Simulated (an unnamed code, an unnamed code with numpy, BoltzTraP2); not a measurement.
## CdPbO2 (invented, alpha-NaFeO2 type): deformation potentials from strained cells

Aim: how do the band edges of CdPbO2 (invented, alpha-NaFeO2 type) move and split under small strains? The cell was relaxed beforehand at this level; its volume lies 0.3 % under that of the starting entry.

Main program and level: unnamed code; DFT PBEsol, scalar-relativistic, plane waves, PAW.

This is a report of a sequence of runs, with most program output left out.

### 1. The starting structure

It takes space group R-3m (No. 166, trigonal). The conventional cell has a = 3.486 Å, b = 3.486 Å, c = 17.127 Å, α = 90.00°, β = 90.00°, γ = 120.00°. Nearest to Cd lie 6 O at 2.37 Å. Pb has 6 O at 2.57 Å nearest. O has 3 Cd at 2.37 Å and 3 Pb at 2.57 Å nearest. Farther neighbours and most contacts between anions are not listed.

### 2. Tighter thresholds

The runs that follow take small differences, which need a base closer to rest than an ordinary relaxation gives.

Input file input.yaml:

```yaml
crystal:
  lattice:
    - [1.7429007506, 1.0062640507, 5.7091069385]
    - [-1.7429007506, 1.0062640507, 5.7091069385]
    - [0.0, -2.0125286018, 5.7091068503]
  atoms:
    - { symbol: Cd, position: [1.0, 0.0, 0.0] }
    - { symbol: Pb, position: [0.5, 0.5, 0.5] }
    - { symbol: O, position: [0.2597695373, 0.2597695373, 0.2597695373] }
    - { symbol: O, position: [0.7402304627, 0.7402304627, 0.7402304627] }
kpoints:
  mp_grid: { grid: [12, 12, 12] }
hamiltonian:
  xc: pbesol
scf:
  occupations: { method: gaussian, width: 0.01 }
output:
  forces: true
  stress: true
  eigenvalues: true
relax:
  adjacent_minimum: "off"
  f_tol: 0.001
  max_steps: 60
  cell: { stress_tol: 0.01 }
```

Started as:

```console
$ dft run input.yaml --threads 2 --pin off --max-ram 5120MiB --backend cpu --events-out ev --progress --plain --runs-dir out
```

The job ended after 9.4 s (2 threads of AMD EPYC 9R45, shared host; peak memory 0.62 GiB).

Little changed from the start: no atom moved by 0.005 Å and no cell edge by 0.1 %.

Numbers from this step:

* free energy: -21059.4528 eV
* pressure: -0.003915 GPa
* energy per atom: -5264.8632 eV
* volume per atom: 15.02 Å³
* VBM k: 0, 0.25, -0.25
* CBM k: -0.5, -0.5, -0.5
* gap on the ground-state mesh: 0.1723 eV
* direct gap on the ground-state mesh: 0.6636 eV

### 3. Curvature at the band edges

Central differences along 13 directions give the curvature at each extremum. Two step lengths are used, which the caption names.

Input file input.yaml:

```yaml
crystal:
  lattice:
    - [1.7429723495, 1.0063053884, 5.7082265207]
    - [-1.7429723495, 1.0063053884, 5.7082265207]
    - [0.0, -2.0126112771, 5.7082264325]
  atoms:
    - { symbol: Cd, position: [1.0, 0.0, 0.0] }
    - { symbol: Pb, position: [0.5, 0.5, 0.5] }
    - { symbol: O, position: [0.2597428841, 0.2597428841, 0.2597428841] }
    - { symbol: O, position: [0.7402571159, 0.7402571159, 0.7402571159] }
kpoints:
  mp_grid: { grid: [12, 12, 12] }
hamiltonian:
  xc: pbesol
scf:
  occupations: { method: gaussian, width: 0.01 }
  n_extra_bands: 10
output:
  eigenvalues: true
  eigenstates:
    kpoints:
      - [-0.5, -0.5, -0.5]
      - [-0.497780779, -0.502219221, -0.5]
      - [-0.498718732, -0.498718732, -0.502562536]
      - [-0.49273206, -0.49273206, -0.49273206]
      - [-0.49752478, -0.500663233, -0.501811987]
      - [-0.499336767, -0.50247522, -0.498188013]
      - [-0.493291564, -0.496430017, -0.494860791]
      - [-0.503569983, -0.506708436, -0.505139209]
      [... 204 more points cut here ...]
checkpoint:
  read: start.run
  write: ck
  compress: false
  write_wavefunctions: false
  write_every: 100000
```

Elapsed: 4.5 s, on 2 threads; peak memory 0.59 GiB.

This step gave:

- gap: 0.1534 eV
- least direct gap at the extrema: 0.6636 eV

Principal masses from central differences at 0.008 and 0.03 1/Å; none where several bands meet, where no mass tensor could be fitted or where the gap at the point is too small for a parabola. Band extrema:

```
      band             point      k1      k2       k3  valleys in the zone  degeneracy  E - E_VBM (eV)  direct gap there (eV)  m1 (m_e)  m2 (m_e)  m3 (m_e)  DOS mass of one valley (m_e)  conductivity mass (m_e)  non-parabolicity (1/eV)
conduction                 T    -0.5    -0.5     -0.5                    1           1          0.1534                 0.6636      0.11     0.226     0.226                         0.178                    0.168                      0.8
conduction                 F       0    -0.5     -0.5                    3           1          0.9073                  2.142     0.234     0.268      1.59                         0.464                    0.348                        -
   valence        Γ-S_0 0.67       0  0.2318  -0.2318                    6           1               0                  2.197     0.344     0.828      1.27                         0.711                    0.611                        -
   valence  (0.37,0.37,0.56)  0.3742  0.3742  -0.4412                    6           1         -0.1377                  1.859      0.33      1.25      3.67                          1.15                    0.731                        -
```

The refined gap is 0.153 eV, 19 meV under the value on the ground-state mesh, which misses an extremum. Spin–orbit coupling is left out, and with these heavy atoms it can move the edges and change the masses.

### 4. Strained cell: uniform, +0.5 %

Uniform scaling of the cell gives the volume potentials and the stiffness against it.

The cell differs from the one that the last finished run ended in (a 6.053 → 6.083 Å, b 6.053 → 6.083 Å, c 6.053 → 6.083 Å).

Input file input.yaml:

```yaml
crystal:
  lattice:
    - [1.7516872112, 1.0113369153, 5.7367676533]
    - [-1.7516872112, 1.0113369153, 5.7367676533]
    - [0.0, -2.0226743335, 5.7367675647]
  atoms:
    - { symbol: Cd, position: [1.0, 0.0, 0.0] }
    - { symbol: Pb, position: [0.5, 0.5, 0.5] }
    - { symbol: O, position: [0.2597428841, 0.2597428841, 0.2597428841] }
    - { symbol: O, position: [0.7402571159, 0.7402571159, 0.7402571159] }
kpoints:
  mp_grid: { grid: [9, 9, 9] }
hamiltonian:
  xc: pbesol
scf:
  occupations: { method: gaussian, width: 0.01 }
  n_extra_bands: 7
output:
  forces: true
  stress: true
  eigenvalues: true
  eigenstates:
    kpoints:
      - [0.5, 0.5, 0.5]
      - [0.0, -0.231831925, 0.231831925]
      - [-0.231831925, 0.0, 0.231831925]
      - [-0.231831925, 0.231831925, 0.0]
  write_potential: true
  volumetric_format: npy
relax:
  adjacent_minimum: "off"
  f_tol: 0.002
  max_steps: 30
```

It took 3.9 s on 2 threads; peak memory 0.51 GiB; 7.5 s of CPU time.

Hardly anything moved in the relaxation; the energy changed by under 0.2 meV an atom.

From the run's Fermi level; bands 1 to 23 are filled. Levels at the listed points:

```
     k1       k2      k3  band 21 (eV)  band 22 (eV)  band 23 (eV)  band 24 (eV)  band 25 (eV)  band 26 (eV)
    0.5      0.5     0.5        -1.549        -1.549       -0.6173        0.0268         6.273         7.042
      0  -0.2318  0.2318         -3.12        -1.509       -0.1319         2.073         4.381         5.019
-0.2318        0  0.2318         -3.12        -1.509       -0.1319         2.073         4.381         5.019
-0.2318   0.2318       0         -3.12        -1.509       -0.1319         2.073         4.381         5.019
```

The pressure is -1.73 GPa.

### 5. Strained cell: uniform, -0.5 %

The opposite sign, so that central differences cancel the even orders.

The cell differs from the one that the last finished run ended in (a 6.083 → 6.022 Å, b 6.083 → 6.022 Å, c 6.083 → 6.022 Å).

Changes to input.yaml since step 4:

```diff
@@ -2,5 +2,5 @@
   lattice:
-    - [1.7516872112, 1.0113369153, 5.7367676533]
-    - [-1.7516872112, 1.0113369153, 5.7367676533]
-    - [0.0, -2.0226743335, 5.7367675647]
+    - [1.7342574877, 1.0012738614, 5.6796853881]
+    - [-1.7342574877, 1.0012738614, 5.6796853881]
+    - [0.0, -2.0025482207, 5.6796853003]
   atoms:
```

It took 3.8 s on 2 threads; peak memory 0.5 GiB; 7.3 s of CPU time.

No atom moved by 0.005 Å in the relaxation.

From the run's Fermi level; bands 1 to 23 are filled. Levels at the listed points:

```
     k1       k2      k3  band 21 (eV)  band 22 (eV)  band 23 (eV)  band 24 (eV)  band 25 (eV)  band 26 (eV)
    0.5      0.5     0.5         -1.63         -1.63       -0.6615        0.0225         6.296         7.207
      0  -0.2318  0.2318         -3.28        -1.592        -0.125         2.063         4.397          5.09
-0.2318        0  0.2318         -3.28        -1.592        -0.125         2.063         4.397          5.09
-0.2318   0.2318       0         -3.28        -1.592        -0.125         2.063         4.397          5.09
```

The pressure is 1.86 GPa.

### 6. Strained cell: along x, +0.5 %

A stretch along x gives the potentials and stresses for that axis.

Changes to input.yaml since step 5:

```diff
@@ -2,5 +2,5 @@
   lattice:
-    - [1.7342574877, 1.0012738614, 5.6796853881]
-    - [-1.7342574877, 1.0012738614, 5.6796853881]
-    - [0.0, -2.0025482207, 5.6796853003]
+    - [1.7516872112, 1.0063053884, 5.7082265207]
+    - [-1.7516872112, 1.0063053884, 5.7082265207]
+    - [0.0, -2.0126112771, 5.7082264325]
   atoms:
```

It took 11 s on 2 threads; peak memory 0.64 GiB.

No atom moved by 0.005 Å in the relaxation.

From the run's Fermi level; bands 1 to 23 are filled. Levels at the listed points:

```
     k1       k2      k3  band 21 (eV)  band 22 (eV)  band 23 (eV)  band 24 (eV)  band 25 (eV)  band 26 (eV)
    0.5      0.5     0.5        -1.595        -1.572        -0.632        0.0194         6.286         7.111
      0  -0.2318  0.2318        -3.172        -1.538       -0.1372         2.061         4.399         5.029
-0.2318        0  0.2318        -3.172        -1.538       -0.1372         2.061         4.399         5.029
-0.2318   0.2318       0        -3.191        -1.545       -0.1233         2.096         4.368         5.033
```

### 7. Strained cell: along x, -0.5 %

Changes to input.yaml since step 6:

```diff
@@ -2,4 +2,4 @@
   lattice:
-    - [1.7516872112, 1.0063053884, 5.7082265207]
-    - [-1.7516872112, 1.0063053884, 5.7082265207]
+    - [1.7342574877, 1.0063053884, 5.7082265207]
+    - [-1.7342574877, 1.0063053884, 5.7082265207]
     - [0.0, -2.0126112771, 5.7082264325]
```

Elapsed: 11 s, on 2 threads; peak memory 0.62 GiB; 22 s of CPU time.

Hardly anything moved in the relaxation; the energy changed by under 0.2 meV an atom.

From the run's Fermi level; bands 1 to 23 are filled. Levels at the listed points:

```
     k1       k2      k3  band 21 (eV)  band 22 (eV)  band 23 (eV)  band 24 (eV)  band 25 (eV)  band 26 (eV)
    0.5      0.5     0.5        -1.612        -1.589        -0.653        0.0236         6.278         7.129
      0  -0.2318  0.2318        -3.233        -1.569       -0.1268          2.07         4.374         5.074
-0.2318        0  0.2318        -3.233        -1.569       -0.1268          2.07         4.374         5.074
-0.2318   0.2318       0        -3.215        -1.562       -0.1406         2.034         4.405         5.072
```

### 8. Strained cell: along z, +0.5 %

A stretch along z gives the potentials and stresses for that axis.

The cell differs from the one that the last finished run ended in (a 6.050 → 6.080 Å, b 6.050 → 6.080 Å, c 6.053 → 6.080 Å).

Changes to input.yaml since step 7:

```diff
@@ -2,5 +2,5 @@
   lattice:
-    - [1.7342574877, 1.0063053884, 5.7082265207]
-    - [-1.7342574877, 1.0063053884, 5.7082265207]
-    - [0.0, -2.0126112771, 5.7082264325]
+    - [1.7429723495, 1.0063053884, 5.7367676533]
+    - [-1.7429723495, 1.0063053884, 5.7367676533]
+    - [0.0, -2.0126112771, 5.7367675647]
   atoms:
```

It took 4.3 s on 2 threads; peak memory 0.47 GiB.

From the run's Fermi level; bands 1 to 23 are filled. Levels at the listed points:

```
     k1       k2      k3  band 21 (eV)  band 22 (eV)  band 23 (eV)  band 24 (eV)  band 25 (eV)  band 26 (eV)
    0.5      0.5     0.5        -1.567        -1.567       -0.6398         0.029         6.264         7.059
      0  -0.2318  0.2318        -3.171        -1.538       -0.1331         2.056         4.375         5.056
-0.2318        0  0.2318        -3.171        -1.538       -0.1331         2.056         4.375         5.056
-0.2318   0.2318       0        -3.171        -1.538       -0.1331         2.056         4.375         5.056
```

### 9. Strained cell: along z, -0.5 %

The same strain reversed: the difference of the two runs gives the linear term.

The cell differs from the one that the last finished run ended in (a 6.080 → 6.026 Å, b 6.080 → 6.026 Å, c 6.080 → 6.026 Å, α 33.3 → 33.6°, β 33.3 → 33.6°, γ 33.3 → 33.6°).

Changes to input.yaml since step 8:

```diff
@@ -2,5 +2,5 @@
   lattice:
-    - [1.7429723495, 1.0063053884, 5.7367676533]
-    - [-1.7429723495, 1.0063053884, 5.7367676533]
-    - [0.0, -2.0126112771, 5.7367675647]
+    - [1.7429723495, 1.0063053884, 5.6796853881]
+    - [-1.7429723495, 1.0063053884, 5.6796853881]
+    - [0.0, -2.0126112771, 5.6796853003]
   atoms:
```

The job ended after 4.3 s (2 threads; peak memory 0.47 GiB).

From the run's Fermi level; bands 1 to 23 are filled. Levels at the listed points:

```
     k1       k2      k3  band 21 (eV)  band 22 (eV)  band 23 (eV)  band 24 (eV)  band 25 (eV)  band 26 (eV)
    0.5      0.5     0.5        -1.611        -1.611        -0.638        0.0204         6.308         7.192
      0  -0.2318  0.2318        -3.229        -1.563       -0.1243         2.081         4.403         5.049
-0.2318        0  0.2318        -3.229        -1.563       -0.1243         2.081         4.403         5.049
-0.2318   0.2318       0        -3.229        -1.563       -0.1243         2.081         4.403         5.049
```

### 10. Deformation potentials

Levels of different cells share no zero. Differences between bands need none; single edges are taken against a deep semicore band.

This step: DFT PBEsol, scalar-relativistic, plane waves, PAW (unnamed code with numpy post-processing).

Numbers from this step:

- modulus for uniform scaling (Voigt): 119.7 GPa
- conduction volume potential: -1.39 eV, from the deepest semicore band
- valence volume potential: -1.76 eV, from the deepest semicore band
- longitudinal constants: 168.4, 168.4, 175.8 GPa, along x, y and z of the run's Cartesian frame, ions relaxed
- effective acoustic potentials: 1.58, 2.82 eV, electrons and holes, as the scattering model takes them: the volume part, with a shear part where a uniaxial potential or b and d were obtained; below cubic symmetry the r.m.s. over the strain directions that were run, each counted once
- bulk modulus: 119.7 GPa
- volume deformation potential of the gap: 0.37 eV, dE_gap/dlnV
- pressure coefficient of the gap: -3 meV/GPa

Central differences at +-0.005; hydro per unit volume strain; mean over a degenerate set; potential at the nuclei: smooth potential under a Gaussian of 0.2 Å, mean over atoms; neither reference gives absolute potentials. Deformation, by row:

```
strain        band       point  kx (Å⁻¹)  ky (Å⁻¹)  kz (Å⁻¹)  dE/d(strain), from the electrostatic potential at the nuclei (eV)  the same from the deepest semicore band (eV)  lowest branch less the mean (eV)  highest branch less the mean (eV)
 hydro  conduction           T         0         0     -0.55                                                                  -                                         -1.39                                 -                                  -
 hydro     valence  Γ-S_0 0.67     0.418    -0.724         0                                                                  -                                         -1.76                                 -                                  -
    xx  conduction           T         0         0     -0.55                                                                  -                                        -1.113                                 -                                  -
    xx     valence  Γ-S_0 0.67     0.418    -0.724         0                                                                  -                                        -1.733                                 -                                  -
    xx     valence  Γ-S_0 0.67    -0.836         0         0                                                                  -                                         1.043                                 -                                  -
    zz  conduction           T         0         0     -0.55                                                                  -                                        -1.939                                 -                                  -
    zz     valence  Γ-S_0 0.67     0.418    -0.724         0                                                                  -                                        -3.678                                 -                                  -
```

One per cent more volume, by uniform scaling, moves the gap of 0.15 eV by +4 meV.

### 11. Summary of results

```yaml
modulus_for_uniform_scaling_voigt: 119.7 GPa
conduction_volume_potential: -1.39 eV, from the deepest semicore band
valence_volume_potential: -1.76 eV, from the deepest semicore band
longitudinal_constants: 168.4, 168.4, 175.8 GPa, along x, y and z of the run's Cartesian frame, ions relaxed
effective_acoustic_potentials: 1.58, 2.82 eV, electrons and holes, as the scattering model takes them: the volume part, with a shear part where a uniaxial potential or b and d were obtained; below cubic symmetry the r.m.s. over the strain directions that were run, each counted once
bulk_modulus: 119.7 GPa
volume_deformation_potential_of_the_gap: 0.37 eV, dE_gap/dlnV
pressure_coefficient_of_the_gap: -3 meV/GPa
```

What this shows: The gap changes by 0.37 eV per unit of uniform volume strain, and by -3 meV per GPa of hydrostatic pressure. Uniform shrinking of the cell narrows the gap. Differences between bands need no reference. Shifts of a single edge depend on the reference, and the one used here is not absolute. Spin–orbit coupling is left out, which can shift and split bands of the heavier elements. The structure was built on a prototype and is not known to exist; its stability against other structures was not tested. Heavy hole masses rest on level differences of a few meV, which the changing plane-wave count disturbs at this cutoff; they can be off by a quarter.

[Launcher and loader lines and one remark on files are left out of these logs.]

[Logs are printed without paths, hosts, clocks, repeated set-up lines and the standing remarks that a program may print on its own settings, such as how far it seeks lower states.]

[Hosts, paths, dates, database ids (printed as entryN), source tags and the programs' standing remarks are cut or masked in the printed files.]
